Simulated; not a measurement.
# Te2Pd monolayer (2H): modes against uniaxial strain along the armchair direction, normal to a, with the width clamped, part 2 of 2

Wanted: the shifts of the zone-centre modes of Te2Pd monolayer (2H) with strain.

DFT LDA, scalar-relativistic, plane waves, PAW; PAW set soft_1.

So far, highest optical mode at the zone centre (no LO-TO term) (cm⁻¹): step 5 (zone-centre response at rest) 158; step 7 (strain 5 %) 163.

## (8) Relaxation of a member: uniaxial strain of -3 % along the armchair direction, normal to a, with the width clamped

The cell takes a uniaxial strain of -3 % along the armchair direction, normal to a, with the width clamped. The cell is held, and the atoms relax in it.

File input.yaml:

```yaml
crystal:
  lattice:
    - [3.7503792358, 0.0, 0.0]
    - [-1.8751896179, 3.1504859813, 0.0]
    - [0.0, 0.0, 31.0]
  atoms:
    - { symbol: Pd, position: [0.330976993, 0.6619539859, 0.3225806452] }
    - { symbol: Te, position: [0.6678448369, 0.3356896737, 0.3734480039] }
    - { symbol: Te, position: [0.6678448369, 0.3356896737, 0.2717132864] }
  periodic: [true, true, false]
kpoints:
  mp_grid: { grid: [15, 15, 1] }
hamiltonian:
  xc: lda
  pseudopotentials: { kind: paw, paw: { folder: soft_1 }, xc_functional: pbe }
scf:
  occupations: { method: methfessel_paxton, width: 0.2 }
output:
  forces: true
  stress: true
  eigenvalues: true
relax:
  adjacent_minimum: "off"
  f_tol: 0.001
  max_steps: 60
```

On the command line:

```bash
$ dft run input.yaml --threads 4 --pin off --max-ram 16384MiB --backend cpu --events-out ev --progress --plain --runs-dir out
```

Run time: 1.8 min. Hardware: 4 threads of Arm Neoverse V1, shared host; peak memory 0.99 GiB; 7.1 min of CPU time.

Relaxation path:

```tsv
step	energy less that of the first step (eV)	largest force component (eV/Å)
1	0.0000	0.1454
2	0.0003	0.1595
3	-0.0029	0.0266
4	-0.0030	0.0004
5	-0.0030	0.0004
```

Relaxation step 2 was tried and not accepted.

Forces are held to the 4 operations that the run works with; a distortion that breaks them can't arise in this run.

The atoms that moved most (Å):

```tsv
atom	dx	dy	dz	length
Te2	0.000	0.004	0.017	0.018
Te3	0.000	0.004	-0.017	0.018
Pd1	0.000	-0.008	0.000	0.008
```

The relaxed structure:

```
Pd Te
1.0
     3.75038    0.00000    0.00000
    -1.87519    3.15049    0.00000
     0.00000    0.00000   31.00000
Pd Te
1 2
Direct
  0.32964 0.65928 0.32258
  0.66851 0.33703 0.37400
  0.66851 0.33703 0.27117
```

Numbers from this step:

| Quantity | Value |
| --- | --- |
| area per atom | 3.939 Å² |

The largest force component left is 0.41 meV/Å.

## (9) Modes of this member: uniaxial strain of -3 % along the armchair direction, normal to a, with the width clamped

The zone-centre modes follow for uniaxial strain of -3 % along the armchair direction, normal to a, with the width clamped.

input.yaml, the sections that differ from step 8:

```yaml
crystal:
  lattice:
    - [3.7503792358, 0.0, 0.0]
    - [-1.8751896179, 3.1504859813, 0.0]
    - [0.0, 0.0, 31.0]
  atoms:
    - { symbol: Pd, position: [0.3296403299, 0.6592806598, 0.3225806452] }
    - { symbol: Te, position: [0.6685131684, 0.3370263367, 0.373995987] }
    - { symbol: Te, position: [0.6685131684, 0.3370263367, 0.2711653034] }
  periodic: [true, true, false]
output:
  eigenvalues: true
phonons:
  method: dfpt
# kpoints, hamiltonian, scf: as in step 8
# relax: removed
```

Run time: 4.9 min. Hardware: 4 threads; peak memory 2.2 GiB.

Numbers from this step:

- sum-rule residual before enforcement: 1.07e-4 eV/Å²
- highest optical mode at the zone centre (no LO-TO term): 157.0 cm⁻¹
- lowest optical zone-centre mode: 94.44 cm⁻¹

Patterns of degenerate modes are one choice out of their space. Modes at Γ, with each element's share of the kinetic energy:

```tsv
mode	frequency (cm⁻¹)	symmetry	Pd %	Te %
1	0.0	acoustic	29	71
2	0.0	acoustic	29	71
3	0.0	acoustic	29	71
4	94.4	B1	0	100
5	96.5	A2	0	100
6	132.3	A1	0	100
7	155.0	A1	70	30
8	156.1	B2	71	29
9	157.0	B1	71	29
```

The lowest optical mode is real, 94.4 cm⁻¹, and the highest lies at 157.0 cm⁻¹.

## (10) All members side by side

The members are set side by side, also those not shown above.

Energies are extrapolated to zero smearing, and E0 is that at rest; the cell is clamped and the atoms are relaxed; all runs use 15×15×1 k points and Methfessel-Paxton smearing of 0.2 eV. State of the crystal along the series:

```tsv
strain (%)	E - E0 (meV/atom)
-3	3.265
-2	1.841
-1	0.5033
0	0
1	0.481
2	1.665
3	3.128
4	4.462
5	5.682
```

Optical modes are counted from below at rest and tracked from member to member by their patterns, and modes that stay within 0.3 cm⁻¹ of each other stand once; labels, where given, are those at rest, then, where named, those of the strained cell; the cell is clamped and the atoms are relaxed; all runs use 15×15×1 k points and Methfessel-Paxton smearing of 0.2 eV. Optical modes along the series:

```tsv
strain (%)	optical mode 1 E'' to A2 single part (cm⁻¹)	optical mode 2 E'' single part (cm⁻¹)	optical mode 3 A1' to A1 (cm⁻¹)	optical mode 4 A2'' (cm⁻¹)	optical mode 5 E' single part (cm⁻¹)	optical mode 6 E' to A1 single part (cm⁻¹)
-3	96.53	94.44	132.3	157	156.1	155
-2	97.26	96.28	136.5	157.4	158.3	158.6
-1	97.66	97.36	144.5	157.6	159.3	159.9
0	97.62	97.62	149.3	157.3	158.5	158.5
1	97.31	97.64	148.3	156.3	156.5	157.1
2	96.97	97.89	144.6	154.8	154.4	157.3
3	96.63	98.44	142	152.7	153	158.5
4	96.32	99.01	143.1	150.2	153	160.6
5	95.91	99.18	147.9	147.9	153.8	163.1
```

Value and slope at zero strain of a cubic (a lower polynomial where under five rows exist) through the rows within 2 % of rest. Slopes at rest:

```tsv
mode	frequency (cm⁻¹)	shift per percent of strain (cm⁻¹)
optical mode 1 E'' to A2 single part	97.6	-0.21
optical mode 2 E'' single part	97.6	0.05
optical mode 3 A1' to A1	148.8	1.86
optical mode 4 A2''	157.3	-0.64
optical mode 5 E' single part	158.4	-1.53
optical mode 6 E' to A1 single part	158.6	-1.75
```

## (11) Summary of results

```
members                                                          : 9
highest optical mode at the zone centre (no LO-TO term), at rest : 158.5 cm⁻¹
optical mode 3 A1' to A1, shift per percent                      : 1.86 cm⁻¹
optical mode 4 A2'', shift per percent                           : -0.64 cm⁻¹
optical mode 5 E' single part, shift per percent                 : -1.53 cm⁻¹
optical mode 6 E' to A1 single part, shift per percent           : -1.75 cm⁻¹
```

In words: The strain lowers the symmetry: the level at 158.5 cm⁻¹ splits, into 153.8 and 163.1 cm⁻¹ at +5 %. Within 2 % of rest several modes bend away from a straight line, so single slopes hold only near rest. The width is clamped, so the contraction across the strain that a free sheet shows is left out. These are harmonic frequencies at zero temperature: anharmonic shifts, linewidths and thermal expansion are left out. Spin-orbit coupling is left out, which can matter for the heavy elements here. With no gap, or one that is small against the smearing, the frequencies hang on the k mesh and the smearing, most of all near Kohn anomalies. A semilocal functional can close a gap that the real compound would have, so the metallic treatment may be an artefact of the level. The starting cell was built on a prototype and not taken from a measurement. The PAW files were made for PBE; the program adapts parts of them to the functional of the run, but their partial waves stay those of PBE, an approximation that was not tested in this session. Only the zone centre was solved, so an instability at another wavevector cannot show here.

[Logs are printed without paths, hosts, clocks, repeated set-up lines and the standing remarks that a program may print on its own settings, such as how far it seeks lower states.]

[Hosts, paths, dates, database ids (printed as entryN), source tags and the programs' standing remarks are cut or masked in the printed files.]
